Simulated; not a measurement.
# Ir(111) / 4.5 Å / 1 layer Zn(0001) / 4.5 Å / Ir(111) under bias

Aim: the current through Ir(111) / 4.5 Å / 1 layer Zn(0001) / 4.5 Å / Ir(111) against voltage, with the density solved under bias.

Program: an electronic-structure code. Level of theory: plane-wave DFT, PBE, PAW files; density and current solved under bias between two reservoirs (Landauer), atoms on ideal sites; PAW set soft_1. Results are calculated unless marked as measured.

## 1. The structure

The cell holds 23 atoms: 22 Ir and 1 Zn. Cell: a = 2.715 Å, b = 2.715 Å, c = 67.334 Å, α = 90.0°, β = 90.0°, γ = 120.0°. It derives from Ir and Zn. Regions: left lead, 11 atoms (11 Ir); right lead, 11 atoms (11 Ir); film, 1 atom (1 Zn). Vacuum lies along c.

## 2. With a voltage probe of 50 meV

The density is solved on a 8×8 mesh with one point along the slab's normal, since vacuum closes the cell; the transmission takes a finer 16×16 mesh, because tunnelling weighs small parts of the zone. The current is taken at 300 K, and the energy step of 0.036 eV resolves that Fermi function; the density is filled with the wider smearing of 0.1 eV, which the coarser mesh needs. The outer part of each lead acts as a reservoir. The middle film gets a voltage probe: a level width of 0.05 eV and a Fermi level of its own, at which no net current enters it.

Input file input.yaml:

```yaml
crystal:
  lattice:
    - [2.7148657757, 0.0, 0.0]
    - [-1.3574328878, 2.3511427296, 0.0]
    - [0.0, 0.0, 67.3335724705]
  atoms:
    - { symbol: Ir, position: [0.0, 0.0, 0.1039600268] }
    - { symbol: Ir, position: [0.3333333333, 0.6666666667, 0.1368808796] }
    - { symbol: Ir, position: [0.6666666667, 0.3333333333, 0.1698017323] }
    - { symbol: Ir, position: [0.0, 0.0, 0.202722585] }
    - { symbol: Ir, position: [0.3333333333, 0.6666666667, 0.2356434378] }
    - { symbol: Ir, position: [0.6666666667, 0.3333333333, 0.2685642905] }
    - { symbol: Ir, position: [0.0, 0.0, 0.3014851432] }
    - { symbol: Ir, position: [0.3333333333, 0.6666666667, 0.334405996] }
    - { symbol: Ir, position: [0.6666666667, 0.3333333333, 0.3673268487] }
    - { symbol: Ir, position: [0.0, 0.0, 0.4002477014] }
    - { symbol: Ir, position: [0.3333333333, 0.6666666667, 0.4331685542] }
    - { symbol: Zn, position: [0.6666666667, 0.3333333333, 0.5] }
    - { symbol: Ir, position: [0.0, 0.0, 0.5668314458] }
    - { symbol: Ir, position: [0.3333333333, 0.6666666667, 0.5997522986] }
    - { symbol: Ir, position: [0.6666666667, 0.3333333333, 0.6326731513] }
    - { symbol: Ir, position: [0.0, 0.0, 0.665594004] }
    - { symbol: Ir, position: [0.3333333333, 0.6666666667, 0.6985148568] }
    - { symbol: Ir, position: [0.6666666667, 0.3333333333, 0.7314357095] }
    - { symbol: Ir, position: [0.0, 0.0, 0.7643565622] }
    - { symbol: Ir, position: [0.3333333333, 0.6666666667, 0.797277415] }
    - { symbol: Ir, position: [0.6666666667, 0.3333333333, 0.8301982677] }
    - { symbol: Ir, position: [0.0, 0.0, 0.8631191204] }
    - { symbol: Ir, position: [0.3333333333, 0.6666666667, 0.8960399732] }
kpoints:
  mp_grid: { grid: [8, 8, 1] }
hamiltonian:
  xc: pbe
  pseudopotentials: { kind: paw, paw: { folder: soft_1 } }
scf:
  occupations: { method: fermi_dirac, width: 0.1 }
  max_iter: 80
output:
  current_voltage:
    leads: [[4, 5], [16, 17]]
    bias: [0.5]
    kmesh: [16, 16]
    de: 0.036
    electrode_ends: [10, 12]
    voltage_probe: { sites: [11, 11], broadening: 0.05 }
  write_potential: true
  write_density: true
  volumetric_format: npy
```

Started as:

```console
dft run input.yaml --threads 4 --pin off --max-ram 15360MiB --backend cpu --events-out ev --progress --plain --runs-dir out
```

Numbers of over 12 decimals in the logs are rounded to 6 here.

Log:

```text
Engine: dft, aarch64-unknown-linux-gnu
Pseudopotentials: kind: paw
Pseudopotential: Ir, paw, valence charge 17, recommended cutoff 420 eV (normal), soft_1/Ir.paw
Pseudopotential: Zn, paw, valence charge 12, recommended cutoff 420 eV (normal), soft_1/Zn.paw
Functional definition: PBE
  parameter kappa = 0.804
  parameter beta = 0.066725
  exchange = pbe_x(kappa = kappa, mu = beta*pi^2/3)
  correlation = pbe_c(beta = beta)
Crystal: 23 atoms, lattice volume = 429.793 Å³
Basis set: ecut = 420 eV, 8475 PW (Γ)
Bands: 232, of which v1, the nominal top of the filled ones, is band 193 counted from 1 (192 counted from 0)
Symmetry: 12 space group operations
Space group: P-3m1 (ITA 164), of the structure as read, at distance tolerance 7.5e-5 Å
k-points: 10 of 64
Non-local potential: Ir, projectors of the file, l = 0: 3, l = 1: 2, l = 2: 2, l = 3: 1
Non-local potential: Zn, projectors of the file, l = 0: 2, l = 1: 2, l = 2: 3, l = 3: 1
PAW form: soft (Blöchl's): semilocal exchange-correlation on the pseudo side does not see the compensation charge
PAW one-centre angular grid: Ir, 590 points (default); XC on 64 Gauss nodes
PAW one-centre angular grid: Zn, 590 points (default); XC on 64 Gauss nodes
Initial wavefunctions: pseudopotential atomic-orbital guess
Functional: x = pbe(κ = 0.804, μ = 0.219515), c = pbe(β = 0.066725)
SCF iter   1: F=—  HF=-265928.099775 eV  |F-HF|=—  |Δ(HF+E_count)|=         —  Δρ=4.27e-2  dr2=5.62e1  ethr=3.10e-3  ⟨swp⟩=6.9  Hψ=8985  notcnv=0  defer=35
preconditioner: auto → LDOS  [metal: Δε(μ)=0.004 eV  Ē_g=6.906 eV  σ=0.100 eV  W_gap=0.01  n_scr=86 (ndim 8)  ℏωp=26.0 eV  f_vac=0.206  D(μ)=29.59/eV (n_scr^D=368)  β→1.0]
SCF iter   2: F=—  HF=-265951.638053 eV  |F-HF|=—  |Δ(HF+E_count)|=    2.35e1  Δρ=7.45e-2  dr2=2.26e3  ethr=3.10e-3  ⟨swp⟩=7.5  Hψ=8052  notcnv=0  defer=89  recentre
SCF iter   3: F=—  HF=-265926.086792 eV  |F-HF|=—  |Δ(HF+E_count)|=    2.56e1  Δρ=2.61e-2  dr2=2.31e1  ethr=3.10e-3  ⟨swp⟩=5.2  Hψ=5107  notcnv=0  defer=71
SCF iter   4: F=—  HF=-265925.235010 eV  |F-HF|=—  |Δ(HF+E_count)|=   8.52e-1  Δρ=6.96e-3  dr2=2.90e-1  ethr=3.10e-3  ⟨swp⟩=2.2  Hψ=2815  notcnv=0  defer=83
SCF iter   5: F=—  HF=-265925.223018 eV  |F-HF|=—  |Δ(HF+E_count)|=   1.20e-2  Δρ=2.71e-3  dr2=3.88e-2  ethr=7.51e-5  ⟨swp⟩=3.1  Hψ=4357  notcnv=0  defer=76
SCF iter   6: F=—  HF=-265925.219037 eV  |F-HF|=—  |Δ(HF+E_count)|=   3.98e-3  Δρ=8.76e-4  dr2=1.19e-2  ethr=1.00e-5  ⟨swp⟩=3.1  Hψ=3899  notcnv=0  defer=76
SCF iter   7: F=—  HF=-265925.218789 eV  |F-HF|=—  |Δ(HF+E_count)|=   2.48e-4  Δρ=3.59e-4  dr2=5.87e-3  ethr=3.08e-6  ⟨swp⟩=2.4  Hψ=3323  notcnv=0  defer=76
SCF iter   8: F=—  HF=-265925.218626 eV  |F-HF|=—  |Δ(HF+E_count)|=   1.62e-4  Δρ=1.58e-4  dr2=1.45e-3  ethr=1.52e-6  ⟨swp⟩=2.6  Hψ=3034  notcnv=0  defer=76
SCF iter   9: F=—  HF=-265925.218564 eV  |F-HF|=—  |Δ(HF+E_count)|=   6.25e-5  Δρ=7.24e-5  dr2=4.07e-4  ethr=3.76e-7  ⟨swp⟩=2.0  Hψ=2880  notcnv=0  defer=76
SCF iter  10: F=—  HF=-265925.218533 eV  |F-HF|=—  |Δ(HF+E_count)|=   3.13e-5  Δρ=4.44e-5  dr2=9.65e-5  ethr=1.06e-7  ⟨swp⟩=1.9  Hψ=2625  notcnv=0  defer=76
SCF iter  11: F=—  HF=-265925.218985 eV  |F-HF|=—  |Δ(HF+E_count)|=   4.52e-4  Δρ=9.87e-6  dr2=9.13e-6  ethr=2.50e-8  ⟨swp⟩=2.1  Hψ=3139  notcnv=0  defer=76
SCF iter  12: F=—  HF=-265925.218984 eV  |F-HF|=—  |Δ(HF+E_count)|=   4.96e-7  Δρ=4.72e-6  dr2=2.18e-7  ethr=2.36e-9  ⟨swp⟩=2.2  Hψ=3212  notcnv=0  defer=76
SCF iter  13: F=-265925.218984 eV  HF=-265925.218984 eV  |F-HF|=2.24e-8  |Δ(HF+E_count)|=   1.34e-8  Δρ=1.93e-6  dr2=3.28e-8  ethr=2.59e-11  ⟨swp⟩=14.7  Hψ=8165  notcnv=0
SCF 1 converged in 13 iterations: F = -265925.218984 eV  dr2 = 3.28e-8
  greatest PAW one-centre occupation: 1.000 electrons in one spin orbital (limit 2), on the Ir atom at site 20 (counted from 0), in its partial waves of l = 0
bias +0 V, iteration  1: dr2 3.22e-2 eV, mean Fermi level 17.7999 eV
bias +0 V, iteration  2: dr2 2.26e-3 eV, mean Fermi level 17.8028 eV
bias +0 V, iteration  3: dr2 5.57e-4 eV, mean Fermi level 17.8017 eV
bias +0 V, iteration  4: dr2 3.15e-5 eV, mean Fermi level 17.8019 eV
bias +0 V, iteration  5: dr2 3.23e-6 eV, mean Fermi level 17.8021 eV
bias +0 V, iteration  6: dr2 8.58e-7 eV, mean Fermi level 17.8021 eV
bias +0 V, iteration  7: dr2 1.34e-7 eV, mean Fermi level 17.8021 eV
bias +0 V, iteration  8: dr2 1.70e-8 eV, mean Fermi level 17.8021 eV
transmission: 132 of 1320 steps passed
transmission: 264 of 1320 steps passed
[...]
transmission: 1320 of 1320 steps passed
bias +0.5 V, iteration  1: dr2 1.37e3 eV, mean Fermi level 17.7907 eV
bias +0.5 V, iteration  2: dr2 4.43e2 eV, mean Fermi level 17.8024 eV
bias +0.5 V, iteration  3: dr2 1.55e0 eV, mean Fermi level 17.8004 eV
bias +0.5 V, iteration  4: dr2 1.55e-1 eV, mean Fermi level 17.8011 eV
bias +0.5 V, iteration  5: dr2 5.26e-5 eV, mean Fermi level 17.8010 eV
bias +0.5 V, iteration  6: dr2 3.94e-5 eV, mean Fermi level 17.8008 eV
bias +0.5 V, iteration  7: dr2 1.64e-5 eV, mean Fermi level 17.8006 eV
bias +0.5 V, iteration  8: dr2 5.34e-7 eV, mean Fermi level 17.8007 eV
bias +0.5 V, iteration  9: dr2 3.14e-7 eV, mean Fermi level 17.8007 eV
bias +0.5 V, iteration 10: dr2 1.03e-8 eV, mean Fermi level 17.8007 eV
transmission: 132 of 1320 steps passed
transmission: 264 of 1320 steps passed
[...]
transmission: 1320 of 1320 steps passed
bias +0.5 V, iteration  1: dr2 7.64e-4 eV, mean Fermi level 17.8010 eV
bias +0.5 V, iteration  2: dr2 8.78e-5 eV, mean Fermi level 17.8014 eV
bias +0.5 V, iteration  3: dr2 1.36e-6 eV, mean Fermi level 17.8016 eV
bias +0.5 V, iteration  4: dr2 1.02e-7 eV, mean Fermi level 17.8016 eV
bias +0.5 V, iteration  5: dr2 1.44e-8 eV, mean Fermi level 17.8016 eV
transmission: 132 of 1320 steps passed
transmission: 264 of 1320 steps passed
[...]
transmission: 1320 of 1320 steps passed
bias +0.5 V, iteration  1: dr2 1.17e-4 eV, mean Fermi level 17.8015 eV
bias +0.5 V, iteration  2: dr2 9.68e-6 eV, mean Fermi level 17.8013 eV
bias +0.5 V, iteration  3: dr2 2.01e-7 eV, mean Fermi level 17.8012 eV
bias +0.5 V, iteration  4: dr2 4.26e-8 eV, mean Fermi level 17.8012 eV
transmission: 132 of 1320 steps passed
transmission: 264 of 1320 steps passed
[...]
transmission: 1320 of 1320 steps passed
bias +0.5 V, iteration  1: dr2 3.07e-6 eV, mean Fermi level 17.8013 eV
bias +0.5 V, iteration  2: dr2 2.51e-7 eV, mean Fermi level 17.8013 eV
bias +0.5 V, iteration  3: dr2 8.20e-8 eV, mean Fermi level 17.8013 eV
transmission: 132 of 1320 steps passed
transmission: 264 of 1320 steps passed
[...]
transmission: 1320 of 1320 steps passed
WARN: The output density's exchange-correlation potential varies sharply where the density is thin. Do not read a vacuum level from v_tot or v_xc, or from such a field of the output density. On a cell that repeats whose density bears no net charge and no dipole along the vacuum's axis use v_es (v_loc + v_h of the components); under efield.dipole_correction with no amplitude use v_es + v_field, which holds any externa [...]
SCF converged after 13 iterations
Free energy (F): -265925.218984 eV
Harris-Foulkes:  -265925.218984 eV  (|F-HF|=2.24e-8)
Internal energy: -265924.259915 eV  (E = F + TS)
E sigma→0 (E₀):  -265924.739450 eV
Entropy (-TS):   -0.959069 eV (-41.699 meV/atom)
Fermi energy:    17.799362 eV
--- Per-component energies (eV) ---
  E_band       = -4639.168649
  E_kinetic    = 12022.798566
  E_local      = -566148.961814  (includes V_loc(G=0)·N_el)
  E_nonlocal   = 4996.797328
  E_hartree    = 278386.782861
  E_xc         = -5141.186425
  E_vxc        = -5694.601832  (∫ρ·V_xc dr)
  E_paw        = -205729.890600  (= ΣΔE_a)
  E_vpaw       = -6588.763510  (= ΣTr[D̂ρ^β])
  E_aug_tail   = 0.007342  (compensation charges beyond the density's cutoff)
  E_ewald      = 215689.392827
  E_smearing   = -0.959069  (= −TS)
  E_closure    = 0.000000  (closes the sum)
  Σ components = -265925.218984   (vs F -265925.218984, Δ=0.00e0)
--- Band table (eV; the first three rows and the last of 10) ---
  k-point 0: bands = [... 189 lower, 16.5675, 16.5675, 16.5675, 16.5759, 16.5759, 16.5759, 16.5759, 16.7485, ... 35 higher]
  k-point 1: bands = [... 189 lower, 16.1597, 16.2580, 16.2945, 16.4405, 16.4405, 16.4599, 16.4859, 16.7139, ... 35 higher]
  k-point 2: bands = [... 189 lower, 16.4260, 16.6400, 16.6494, 16.6494, 16.6570, 16.8474, 16.8474, 17.0289, ... 35 higher]
  k-point 9: bands = [... 189 lower, 18.1336, 18.1342, 18.2205, 18.2209, 18.3128, 18.3129, 18.4791, 18.4793, ... 35 higher]
--- Current–voltage curve ---
  leads      : [4, 5] from 7.00 to 29.17 and [16, 17] from 38.17 to 60.33 Å, reservoirs outside 21.11 and 46.23
  electrodes : end at 29.17 and 38.17 Å
  density    : 256 bands, filled at a thermal energy of 1.000e-1 eV; current at 300 K
  bias (V)   current (A)   every other point   every other energy   edges, levels   drop (V)   electrons moved   misfit (meV)   iterations
        +0      0.0000e0            0.0000e0             0.0000e0        0.0000e0     +0.000            0.00e0           34.6   8
      +0.5     2.3559e-6           2.0539e-6            2.3540e-6      2.7487e-10     +0.491           4.00e-3           35.2   22
  At 0 V the conductance is 4.9040e-6 S, 7.6828e13 S/m².
```

The job ended after 9 min (4 threads of Arm Neoverse V1, shared host; peak memory 3.5 GiB; 30 min of CPU time).

This step gave:

| Quantity | Value |
| --- | --- |
| free energy | -265925.2190 eV |
| energy at zero smearing | -265924.7394 eV |
| Fermi energy | 17.80 eV |
| conductance at 0 V | 7.68e13 S/m² |
| conductance at 0 V per cell | 0.06329 G₀ |
| current at 0.5 V | 2.36e-6 A |
| voltage drop at 0.5 V | 0.4914 V |
| cell area | 6.383 Å² |
| I/V at the lowest positive bias, per cell | 0.06081 G₀ |

Cell area 6.383 Å². The current through one cell, I by bias:

| bias (V) | current through one cell, I (μA) |
| --- | --- |
| 0.000 | 0 |
| 0.500 | 2.36 |

Curves for up to five of the biases; the window between the two Fermi levels is ±V/2. Transmission per spin, zone mean against energy, zero at the mean Fermi level; read off at these points:

| energy (eV) | 0 V | 0.5 V |
| --- | --- | --- |
| -0.540 | - | 0.0156 |
| -0.504 | - | 0.0166 |
| -0.432 | - | 0.0212 |
| -0.396 | - | 0.0263 |
| -0.324 | - | 0.0281 |
| -0.288 | 0.0313 | 0.0304 |
| -0.216 | 0.0415 | 0.0302 |
| -0.180 | 0.0467 | 0.0307 |
| -0.144 | 0.0516 | 0.0323 |
| -0.108 | 0.0575 | 0.0339 |
| -0.072 | 0.0538 | 0.0360 |
| -0.036 | 0.0496 | 0.0396 |
| 0.000 | 0.0522 | 0.0437 |
| 0.036 | 0.0580 | 0.0502 |
| 0.072 | 0.0600 | 0.0556 |
| 0.144 | 0.0713 | 0.0695 |
| 0.180 | 0.0777 | 0.0747 |
| 0.216 | 0.0848 | 0.0801 |
| 0.288 | 0.0969 | 0.0932 |
| 0.324 | - | 0.0973 |
| 0.396 | - | 0.103 |
| 0.432 | - | 0.106 |
| 0.504 | - | 0.108 |
| 0.540 | - | 0.107 |

The open channels of the leads at 0 V, zone mean by energy, zero at the Fermi level:

| energy (eV) | channels left | channels right |
| --- | --- | --- |
| -0.288 | 1.41 | 1.41 |
| -0.252 | 1.41 | 1.41 |
| -0.216 | 1.51 | 1.51 |
| -0.180 | 1.60 | 1.60 |
| -0.144 | 1.65 | 1.65 |
| -0.108 | 1.65 | 1.65 |
| -0.072 | 1.60 | 1.60 |
| -0.036 | 1.74 | 1.74 |
| 0.000 | 1.79 | 1.79 |
| 0.036 | 1.79 | 1.79 |
| 0.072 | 1.74 | 1.74 |
| 0.108 | 1.74 | 1.74 |
| 0.144 | 1.67 | 1.67 |
| 0.180 | 1.72 | 1.72 |
| 0.216 | 1.67 | 1.67 |
| 0.252 | 1.72 | 1.72 |
| 0.288 | 1.62 | 1.62 |

The Hartree potential energy less that at 0 V, planar mean, 0.5 V by z:

| z (Å) | Hartree potential energy less that at 0 V, planar mean, 0.5 V (eV) |
| --- | --- |
| 0.0 | -0.00606 |
| 2.5 | 0.113 |
| 5.0 | 0.226 |
| 7.5 | 0.249 |
| 10.0 | 0.249 |
| 12.5 | 0.248 |
| 15.0 | 0.246 |
| 17.5 | 0.246 |
| 20.0 | 0.246 |
| 22.5 | 0.249 |
| 25.0 | 0.247 |
| 27.5 | 0.243 |
| 30.0 | 0.233 |
| 32.5 | 0.0619 |
| 35.0 | -0.0207 |
| 37.5 | -0.242 |
| 40.0 | -0.248 |
| 42.5 | -0.250 |
| 45.0 | -0.249 |
| 47.5 | -0.246 |
| 50.0 | -0.247 |
| 52.5 | -0.248 |
| 55.0 | -0.249 |
| 57.5 | -0.250 |
| 60.0 | -0.250 |
| 62.5 | -0.229 |
| 65.0 | -0.117 |

The biased cycles converged, and the potential of a lead differs from one period to the next by at most 35 meV, within some hundredths of an eV as wanted.

By hand: at 0.5 V the transmission averages 0.0492 per spin between −V/2 and V/2, so I ≈ G0 T V = 7.748×10⁻⁵ S × 0.0492 × 0.5 V = 1.9e-6 A, against 2.4e-6 A from the program's sum. The listed transmission is the coherent part alone; the rest of the current passes by way of the voltage probe.

[end of part 1 of 2]

[Logs are printed without paths, hosts, clocks, repeated set-up lines and the standing remarks that a program may print on its own settings, such as how far it seeks lower states.]

[Hosts, paths, dates, database ids (printed as entryN), source tags and the programs' standing remarks are cut or masked in the printed files.]
